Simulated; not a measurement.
# Which site? P in place of N in AlN(11-20)/C(110) interface (80 atoms), part 2 of 3

At which site of AlN(11-20)/C(110) interface (80 atoms) does P in place of N cost least, and what about the site decides it?

Kohn-Sham DFT, revPBE, PAW (set soft_2), plane waves.

The cell: 16 Al, 16 N and 48 C. The cell is under 6 Å thick along one periodic direction. The main run has no spin polarisation.

So far. Step 2 (Single point at the start): The r.m.s. force at the start is 1.6 eV/Å. Step 3 (Relaxation): The relaxation converged after 24 steps, 15.1 eV below its start, with a largest force component of 0.044 eV/Å.

## (4) Single point at the relaxed geometry

One more single point at the end of the walk gives the fuller output and checks the residual forces.

The input, input.yaml:

```yaml
crystal:
  lattice:
    - [10.7406, 0.0, 0.0]
    - [0.0, 5.0132, 0.0]
    - [0.0, 0.0, 22.27049]
  atoms:
    - { symbol: Al, position: [0.46823, 0.98917, 0.28217] }
    - { symbol: "N", position: [0.31428, 0.13311, 0.27776] }
    - { symbol: Al, position: [0.33253, 0.4887, 0.28559] }
    - { symbol: "N", position: [0.48506, 0.63441, 0.27255] }
    - { symbol: Al, position: [0.2366, 0.0067, 0.34795] }
    - { symbol: "N", position: [0.07311, 0.15879, 0.35035] }
    [... 68 atom lines left out ...]
    - { symbol: C, position: [0.60615, 0.51622, 0.61071] }
    - { symbol: C, position: [0.68803, 0.76137, 0.60879] }
    - { symbol: C, position: [0.7741, 0.76157, 0.67063] }
    - { symbol: C, position: [0.52167, 0.5173, 0.67112] }
    - { symbol: C, position: [0.61618, 0.51432, 0.71997] }
    - { symbol: C, position: [0.67994, 0.76303, 0.71904] }
kpoints:
  mp_grid: { grid: [1, 3, 1] }
hamiltonian:
  xc: revpbe
scf:
  occupations: { method: fermi_dirac, width: 0.025 }
output:
  forces: true
  populations: true
  dos:
    method: { smearing: { sigma: 0.08 } }
    de: 0.1
    projected:
      site_lists:
        Al: [Al]
        C: [32, 33, 34, 35, 36, 37, 38, 39, 40, 41, 42, 43, 44, 45, 46, 47, 48, 49, 50, 51, 52, 53, 54, 55, 56, 57, 58, 59, 60, 61, 62, 63, 64, 65, 66, 67, 68, 69, 70, 71, 72, 73, 74, 75, 76, 77, 78, 79]
        "N": ["N"]
        AlN: [0, 1, 2, 3, 4, 5, 6, 7, 8, 9, 10, 11, 12, 13, 14, 15, 16, 17, 18, 19, 20, 21, 22, 23, 24, 25, 26, 27, 28, 29, 30, 31]
  eigenvalues: true
  write_density: true
  write_potential: true
  volumetric_format: npy
  elf: true
```

Launch:

```
> dft run input.yaml --threads 4 --pin off --max-ram 8192MiB --backend cpu --events-out ev --progress --plain --runs-dir out
```

Numbers of over 12 decimals in the logs are rounded to 6 here.

Output:

```text
[...]
Crystal: 80 atoms, lattice volume = 1199.150 Å³
Basis set: ecut = 420 eV, 23489 PW (Γ), exchange–correlation on 144×72×300 points (8 copies of the dense FFT grid, shifted against one another)
Bands: 240, of which v1, the nominal top of the filled ones, is band 160 counted from 1 (159 counted from 0)
Symmetry: 1 space group operations
[...]
k-points: 2 of 3 (time reversal used)
[...]
SCF iter   1: F=—  HF=-26878.508285 eV  |F-HF|=—  |Δ(HF+E_count)|=         —  Δρ=1.50e-2  dr2=1.46e1  ethr=1.77e-3  ⟨swp⟩=8.5  Hψ=2792  notcnv=0  defer=127
[...]
SCF iter  13: F=-26877.668054 eV  HF=-26877.668054 eV  |F-HF|=1.49e-7  |Δ(HF+E_count)|=   4.99e-7  Δρ=1.18e-6  dr2=1.59e-8  ethr=3.13e-11  ⟨swp⟩=36.0  Hψ=5902  notcnv=0
SCF 1 converged in 13 iterations: F = -26877.668054 eV  dr2 = 1.59e-8
[...]
WARN: The output density's exchange-correlation potential varies sharply where the density is thin. Do not read a vacuum level from v_tot or v_xc, or from such a field of the output density. On a cell that repeats whose density bears no net charge and no dipole along the vacuum's axis use v_es (v_loc + v_h of the components); [...]
SCF converged after 13 iterations
Free energy (F): -26877.668054 eV
[...]
Internal energy: -26877.658450 eV  (E = F + TS)
E sigma→0 (E₀):  -26877.663252 eV
Entropy (-TS):   -0.009604 eV (-0.120 meV/atom)
Fermi energy:    3.576015 eV
[...]
--- Forces (eV/Å), atoms counted from 1 ---
  atom   1  Al    -0.00030914    -0.00376232    -0.00101337
  atom   2  N     -0.00044741    -0.00351664     0.00224606
  atom   3  Al     0.00085263    -0.00022846     0.00031065
  atom   4  N      0.00238612     0.00131340    -0.00289923
  atom   5  Al     0.00170723     0.00017739    -0.00169660
  atom   6  N      0.00125045     0.00575950    -0.00006985
  atom   7  Al    -0.00073452    -0.00386183    -0.00117202
  atom   8  N      0.00273158     0.00075438     0.00077649
  atom   9  Al    -0.00262051    -0.00159935     0.00298647
  atom  10  N      0.00370171    -0.00393984     0.00427346
  atom  11  Al    -0.00241375     0.00224792     0.00360997
  atom  12  N      0.00223274    -0.00118343     0.00303556
  atom  13  Al     0.01842725    -0.00363389    -0.00499725
  atom  14  N     -0.00509095     0.00251367    -0.00703768
[...]
atom  79  C      0.00515807     0.03236723     0.00987519
  atom  80  C     -0.03577366    -0.00763877     0.01649725
  max |Σ_I F_I| component: 1.06e-4 eV/Å
--- Band table (eV) ---
[...]
--- Löwdin populations: 80 sites ---
  site symbol       q [e]
     0     Al      1.8095
     1      N      6.0489
     2     Al      1.8109
[...]
79      C      3.9790
  spilling = 0.007434 (of n_electrons = 320.000000)
```

It took 57 s on 4 threads of Arm Neoverse V1, shared host; peak memory 2.5 GiB; 3.7 min of CPU time.

The program notes that the exchange-correlation potential is rough where the density is thin.

Read from the output:

| Item | Value |
| --- | --- |
| free energy | -26877.6681 eV |
| free energy per atom | -335.9709 eV/atom |
| SCF cycles | 13 |
| r.m.s. force component | 0.01207 eV/Å |
| longest force | 0.05159 eV/Å |
| Fermi energy | 3.576 eV |
| spacing of highest filled and lowest empty level | 0.1571 eV |
| levels partly filled by over 2 per cent | 2 |
| spilling of the projection | 0.007434 |

## (5) P on a site of N, site N14

The site has 3 bonded neighbours (Al2C) at 1.74 Å on average, by cutoffs that count no bonds between two metal atoms or like ions, in the AlN. The change is made in the relaxed cell and the atoms are relaxed again.

The input, input.yaml:

```yaml
crystal:
  lattice:
    - [10.7406, 0.0, 0.0]
    - [0.0, 5.0132, 0.0]
    - [0.0, 0.0, 22.27049]
  atoms:
    [... atom lines 1 to 10 left out ...]
    - { symbol: Al, position: [0.32316, 0.46406, 0.4208] }
    - { symbol: "N", position: [0.49139, 0.60833, 0.41353] }
    - { symbol: Al, position: [0.30052, 0.91386, 0.49475] }
    - { symbol: P, position: [0.03032, 0.23759, 0.49705] }
    - { symbol: Al, position: [0.05491, 0.59542, 0.48285] }
    - { symbol: "N", position: [0.23529, 0.56285, 0.48906] }
    - { symbol: Al, position: [0.97888, 0.01686, 0.2866] }
    [... atom lines 18 to 80 left out ...]
kpoints:
  mp_grid: { grid: [1, 3, 1] }
hamiltonian:
  xc: revpbe
scf:
  occupations: { method: fermi_dirac, width: 0.025 }
output:
  forces: true
  eigenvalues: true
relax:
  f_tol: 0.05
  max_steps: 90
```

Output:

```text
[...]
Crystal: 80 atoms, lattice volume = 1199.150 Å³
Basis set: ecut = 420 eV, 23489 PW (Γ), exchange–correlation on 144×72×300 points (8 copies of the dense FFT grid, shifted against one another)
Bands: 240, of which v1, the nominal top of the filled ones, is band 160 counted from 1 (159 counted from 0)
Symmetry: 1 space group operations
[...]
k-points: 2 of 3 (time reversal used)
[...]
SCF iter   1: F=—  HF=-27244.269735 eV  |F-HF|=—  |Δ(HF+E_count)|=         —  Δρ=1.55e-2  dr2=1.86e1  ethr=1.77e-3  ⟨swp⟩=8.0  Hψ=2696  notcnv=0  defer=130
[...]
SCF iter   8: F=—  HF=-27243.202748 eV  |F-HF|=—  |Δ(HF+E_count)|=   5.05e-5  Δρ=7.71e-5  dr2=6.91e-5  ethr=1.82e-7  ⟨swp⟩=3.0  Hψ=612  notcnv=0  defer=142
SCF iter   9: F=-27243.202811 eV  HF=-27243.202794 eV  |F-HF|=1.66e-5  |Δ(HF+E_count)|=   4.59e-5  Δρ=3.39e-5  dr2=1.31e-5  ethr=1.95e-8  ⟨swp⟩=28.5  Hψ=4293  notcnv=0
SCF 1 converged in 9 iterations: F = -27243.202811 eV  dr2 = 1.31e-5
[...]
relax step   1: F+E_penalty+E_count = -27243.20281097 eV  Δ(F+E_penalty+E_count) = +0.000e0 eV  max|allowed force component| = 1.331e1 eV/Å  Δτ_max = 0.0000 Å  (9 SCF iters, dr2 threshold 6.25e-5 eV, accepted)
[...]
relax step   2: F+E_penalty+E_count = -27247.46484132 eV  Δ(F+E_penalty+E_count) = -4.262e0 eV  max|allowed force component| = 6.183e0 eV/Å  Δτ_max = 0.1948 Å  (8 SCF iters, dr2 threshold 1.00e-4 eV, accepted)
[...]
relax step   3: F+E_penalty+E_count = -27249.18823424 eV  Δ(F+E_penalty+E_count) = -1.723e0 eV  max|allowed force component| = 1.614e0 eV/Å  Δτ_max = 0.1945 Å  (9 SCF iters, dr2 threshold 1.00e-4 eV, accepted)
relax step   4: F+E_penalty+E_count = -27249.58870463 eV  Δ(F+E_penalty+E_count) = -4.005e-1 eV  max|allowed force component| = 7.847e-1 eV/Å  Δτ_max = 0.2000 Å  (11 SCF iters, dr2 threshold 1.00e-4 eV, accepted)
relax step   5: F+E_penalty+E_count = -27249.68237415 eV  Δ(F+E_penalty+E_count) = -9.367e-2 eV  max|allowed force component| = 3.891e-1 eV/Å  Δτ_max = 0.0525 Å  (9 SCF iters, dr2 threshold 4.20e-5 eV, accepted)
relax step   6: F+E_penalty+E_count = -27249.72820783 eV  Δ(F+E_penalty+E_count) = -4.583e-2 eV  max|allowed force component| = 3.465e-1 eV/Å  Δτ_max = 0.0567 Å  (8 SCF iters, dr2 threshold 3.58e-5 eV, accepted)
relax step   7: F+E_penalty+E_count = -27249.76992733 eV  Δ(F+E_penalty+E_count) = -4.172e-2 eV  max|allowed force component| = 2.924e-1 eV/Å  Δτ_max = 0.1023 Å  (9 SCF iters, dr2 threshold 2.95e-5 eV, accepted)
relax step   8: F+E_penalty+E_count = -27249.79651442 eV  Δ(F+E_penalty+E_count) = -2.659e-2 eV  max|allowed force component| = 2.557e-1 eV/Å  Δτ_max = 0.0631 Å  (8 SCF iters, dr2 threshold 6.09e-5 eV, accepted)
relax step   9: F+E_penalty+E_count = -27249.82169892 eV  Δ(F+E_penalty+E_count) = -2.518e-2 eV  max|allowed force component| = 2.207e-1 eV/Å  Δτ_max = 0.0834 Å  (8 SCF iters, dr2 threshold 4.66e-5 eV, accepted)
relax step  10: F+E_penalty+E_count = -27249.83437574 eV  Δ(F+E_penalty+E_count) = -1.268e-2 eV  max|allowed force component| = 1.823e-1 eV/Å  Δτ_max = 0.0536 Å  (7 SCF iters, dr2 threshold 3.63e-5 eV, accepted)
relax step  11: F+E_penalty+E_count = -27249.82600129 eV  Δ(F+E_penalty+E_count) = +8.374e-3 eV  max|allowed force component| = 3.290e-1 eV/Å  Δτ_max = 0.0638 Å  (8 SCF iters, dr2 threshold 2.27e-5 eV, rejected (line search))
relax step  12: F+E_penalty+E_count = -27249.84560059 eV  Δ(F+E_penalty+E_count) = -1.122e-2 eV  max|allowed force component| = 7.552e-2 eV/Å  Δτ_max = 0.0308 Å  (12 SCF iters, accepted)
relax step  13: F+E_penalty+E_count = -27249.84720995 eV  Δ(F+E_penalty+E_count) = -1.609e-3 eV  max|allowed force component| = 6.866e-2 eV/Å  Δτ_max = 0.0138 Å  (11 SCF iters, accepted)
relax step  14: F+E_penalty+E_count = -27249.83590156 eV  Δ(F+E_penalty+E_count) = +1.131e-2 eV  max|allowed force component| = 3.074e-1 eV/Å  Δτ_max = 0.0276 Å  (12 SCF iters, rejected (line search))
[...]
relax step  15: F+E_penalty+E_count = -27249.84930334 eV  Δ(F+E_penalty+E_count) = -2.093e-3 eV  max|allowed force component| = 3.700e-2 eV/Å  Δτ_max = 0.0097 Å  (11 SCF iters, accepted)
SCF converged after 11 iterations
Free energy (F): -27249.849303 eV
[...]
Internal energy: -27249.821253 eV  (E = F + TS)
E sigma→0 (E₀):  -27249.835278 eV
Entropy (-TS):   -0.028050 eV (-0.351 meV/atom)
Fermi energy:    3.965902 eV
[...]
Σ components = -27249.849303   (vs F -27249.849303, Δ=0.00e0)
--- Forces (eV/Å), atoms counted from 1 ---
  atom   1  Al     0.00441523    -0.00067940     0.00075060
  atom   2  N     -0.00161405     0.00089928     0.00147301
  atom   3  Al     0.00513500     0.00069898    -0.00219372
  atom   4  N     -0.00495586    -0.00150569    -0.00004612
[...]
atom  80  C     -0.00451597     0.00590167    -0.00384320
  max |Σ_I F_I| component: 1.79e-4 eV/Å
--- Band table (eV) ---
[...]
--- Relaxed structure (15 steps of the walk, 13 accepted, 0 SCFs on fresh bases) ---
  F+E_penalty+E_count = -27249.84930334 eV   max|allowed force component| = 3.700e-2 eV/Å
  atoms:
    - { symbol: Al, position: [0.459925, 0.973553, 0.279861] }
    - { symbol: N, position: [0.306499, 0.116576, 0.275376] }
    - { symbol: Al, position: [0.325928, 0.471146, 0.284358] }
    - { symbol: N, position: [0.477425, 0.619166, 0.270842] }
[...]
- { symbol: C, position: [0.685368, 0.773296, 0.718769] }
```

Wall time 8.8 min (4 threads); peak memory 2.5 GiB.

The relaxation converged after 15 steps, 6.65 eV below its start, with a largest force component of 0.037 eV/Å.

The surroundings of the P atom, after relaxation, nearest first, numbered as they follow in the input and with coordinates relative to it.

```csv
atom,x,y,z,distance (Å)
P14,0.00,0.00,0.00,0.00
C49,1.18,0.55,1.36,1.88
C50,-1.39,-0.59,1.24,1.95
Al25,-0.37,-0.58,-2.19,2.30
Al15,0.32,2.40,-0.32,2.44
C34,2.03,-0.66,1.38,2.54
C57,1.14,-1.88,1.43,2.62
C58,-1.38,1.85,1.25,2.63
C65,-2.28,0.63,1.17,2.64
Al15,0.32,-2.61,-0.32,2.65
C52,0.29,0.62,2.61,2.70
C51,-0.59,-0.63,2.58,2.72
```

The largest move is 0.57 Å, by P14.

## (6) P on a site of N, site N20

The site has 3 bonded neighbours (Al3) at 1.83 Å on average, in the AlN. 

Input and log are left out; they have the form of those shown for this kind of step.

It took 3.9 min on 4 threads of Arm Neoverse V1, shared host; peak memory 2.5 GiB.

The relaxation converged after 7 steps, 7.33 eV below its start, with a largest force component of 0.040 eV/Å.

## (7) P on a site of N, site N6

The site has 4 bonded neighbours (Al4) at 1.91 Å on average, in the AlN. 

input.yaml, the sections that differ from step 5:

```yaml
crystal:
  lattice:
    - [10.7406, 0.0, 0.0]
    - [0.0, 5.0132, 0.0]
    - [0.0, 0.0, 22.27049]
  atoms:
    [... atom lines 1 to 2 left out ...]
    - { symbol: Al, position: [0.33253, 0.4887, 0.28559] }
    - { symbol: "N", position: [0.48506, 0.63441, 0.27255] }
    - { symbol: Al, position: [0.2366, 0.0067, 0.34795] }
    - { symbol: P, position: [0.07311, 0.15879, 0.35035] }
    - { symbol: Al, position: [0.07384, 0.53696, 0.34482] }
    - { symbol: "N", position: [0.24184, 0.62544, 0.35039] }
    - { symbol: Al, position: [0.4929, 0.98878, 0.41412] }
    [... atom lines 10 to 80 left out ...]
# kpoints, hamiltonian, scf, output, relax: as in step 5
```

Output:

```text
[...]
Crystal: 80 atoms, lattice volume = 1199.150 Å³
Basis set: ecut = 420 eV, 23489 PW (Γ), exchange–correlation on 144×72×300 points (8 copies of the dense FFT grid, shifted against one another)
Bands: 240, of which v1, the nominal top of the filled ones, is band 160 counted from 1 (159 counted from 0)
Symmetry: 1 space group operations
[...]
k-points: 2 of 3 (time reversal used)
[...]
SCF iter   1: F=—  HF=-27242.322851 eV  |F-HF|=—  |Δ(HF+E_count)|=         —  Δρ=1.48e-2  dr2=1.42e1  ethr=1.77e-3  ⟨swp⟩=8.0  Hψ=2697  notcnv=0  defer=128
[...]
SCF iter   8: F=—  HF=-27241.494052 eV  |F-HF|=—  |Δ(HF+E_count)|=   1.41e-4  Δρ=6.77e-5  dr2=5.39e-5  ethr=7.68e-8  ⟨swp⟩=2.0  Hψ=613  notcnv=0  defer=138
SCF iter   9: F=-27241.494128 eV  HF=-27241.494110 eV  |F-HF|=1.75e-5  |Δ(HF+E_count)|=   5.89e-5  Δρ=2.90e-5  dr2=9.32e-6  ethr=1.68e-8  ⟨swp⟩=25.0  Hψ=4061  notcnv=0
SCF 1 converged in 9 iterations: F = -27241.494128 eV  dr2 = 9.32e-6
[...]
relax step   1: F+E_penalty+E_count = -27241.49412787 eV  Δ(F+E_penalty+E_count) = +0.000e0 eV  max|allowed force component| = 9.716e0 eV/Å  Δτ_max = 0.0000 Å  (9 SCF iters, dr2 threshold 6.25e-5 eV, accepted)
[...]
relax step   2: F+E_penalty+E_count = -27245.89851966 eV  Δ(F+E_penalty+E_count) = -4.404e0 eV  max|allowed force component| = 3.526e0 eV/Å  Δτ_max = 0.1947 Å  (7 SCF iters, dr2 threshold 1.00e-4 eV, accepted)
[...]
relax step   3: F+E_penalty+E_count = -27247.11318175 eV  Δ(F+E_penalty+E_count) = -1.215e0 eV  max|allowed force component| = 1.311e0 eV/Å  Δτ_max = 0.1978 Å  (7 SCF iters, dr2 threshold 1.00e-4 eV, accepted)
relax step   4: F+E_penalty+E_count = -27247.39858845 eV  Δ(F+E_penalty+E_count) = -2.854e-1 eV  max|allowed force component| = 8.295e-1 eV/Å  Δτ_max = 0.2000 Å  (7 SCF iters, dr2 threshold 1.00e-4 eV, accepted)
relax step   5: F+E_penalty+E_count = -27247.49730002 eV  Δ(F+E_penalty+E_count) = -9.871e-2 eV  max|allowed force component| = 2.096e-1 eV/Å  Δτ_max = 0.0803 Å  (6 SCF iters, dr2 threshold 9.51e-5 eV, accepted)
relax step   6: F+E_penalty+E_count = -27247.50503542 eV  Δ(F+E_penalty+E_count) = -7.735e-3 eV  max|allowed force component| = 1.036e-1 eV/Å  Δτ_max = 0.0308 Å  (6 SCF iters, dr2 threshold 2.81e-6 eV, accepted)
[...]
relax step   7: F+E_penalty+E_count = -27247.50605339 eV  Δ(F+E_penalty+E_count) = -1.018e-3 eV  max|allowed force component| = 4.601e-2 eV/Å  Δτ_max = 0.0100 Å  (7 SCF iters, accepted)
SCF converged after 7 iterations
Free energy (F): -27247.506053 eV
[...]
Internal energy: -27247.495806 eV  (E = F + TS)
E sigma→0 (E₀):  -27247.500930 eV
Entropy (-TS):   -0.010247 eV (-0.128 meV/atom)
Fermi energy:    3.690303 eV
[...]
Σ components = -27247.506053   (vs F -27247.506053, Δ=0.00e0)
--- Forces (eV/Å), atoms counted from 1 ---
  atom   1  Al     0.00320753    -0.00239189     0.00580578
  atom   2  N     -0.00087595     0.00656965    -0.00151637
  atom   3  Al    -0.00042404    -0.00523580     0.00048231
  atom   4  N     -0.00108406    -0.00105573    -0.00359703
[...]
atom  80  C     -0.00142735    -0.00300124    -0.00100251
  max |Σ_I F_I| component: 1.20e-4 eV/Å
--- Band table (eV) ---
[...]
--- Relaxed structure (7 steps of the walk, 7 accepted, 0 SCFs on fresh bases) ---
  F+E_penalty+E_count = -27247.50605339 eV   max|allowed force component| = 4.601e-2 eV/Å
  atoms:
    - { symbol: Al, position: [0.492930, 0.988649, 0.279702] }
    - { symbol: N, position: [0.339791, 0.129933, 0.272053] }
    - { symbol: Al, position: [0.347210, 0.485293, 0.282201] }
    - { symbol: N, position: [0.501205, 0.630914, 0.272882] }
[...]
- { symbol: C, position: [0.679720, 0.762564, 0.720442] }
```

Elapsed: 3.9 min, on 4 threads; peak memory 2.5 GiB.

The relaxation converged after 7 steps, 6.01 eV below its start, with a largest force component of 0.046 eV/Å.

## (8) P on a site of N, site N12

The site has 4 bonded neighbours (Al4) at 1.91 Å on average, in the AlN. 

Input and log are left out; they have the form of those shown for this kind of step.

It took 7.9 min on 4 threads of Arm Neoverse V1, shared host; peak memory 2.5 GiB; 31 min of CPU time.

The relaxation converged after 14 steps, 5.72 eV below its start, with a largest force component of 0.034 eV/Å.

## (9) P on a site of N, site N22

The site has 4 bonded neighbours (Al4) at 1.90 Å on average, in the AlN. 

Input and log are left out; they have the form of those shown for this kind of step.

Run time: 4.4 min. Hardware: 4 threads of Arm Neoverse V1, shared host; peak memory 2.5 GiB.

The relaxation converged after 8 steps, 6.07 eV below its start, with a largest force component of 0.043 eV/Å.

The surroundings of the P atom, after relaxation, nearest first, numbered as they follow in the input and with coordinates relative to it.

```csv
atom,x,y,z,distance (Å)
P22,0.00,0.00,0.00,0.00
Al21,2.21,-0.48,0.15,2.27
Al1,-1.48,-0.84,-1.52,2.28
Al9,-0.81,-0.79,2.05,2.34
Al23,0.07,2.34,0.09,2.34
Al23,0.07,-2.67,0.09,2.68
N4,-1.10,2.43,-1.47,3.05
N24,2.00,-2.38,0.23,3.12
N12,-0.74,2.35,1.92,3.13
N4,-1.10,-2.59,-1.47,3.17
```

The largest move is 0.70 Å, by Al1.

[end of part 2 of 3]

[Logs are printed without paths, hosts, clocks, repeated set-up lines and the standing remarks that a program may print on its own settings, such as how far it seeks lower states.]

[Hosts, paths, dates, database ids (printed as entryN), source tags and the programs' standing remarks are cut or masked in the printed files.]
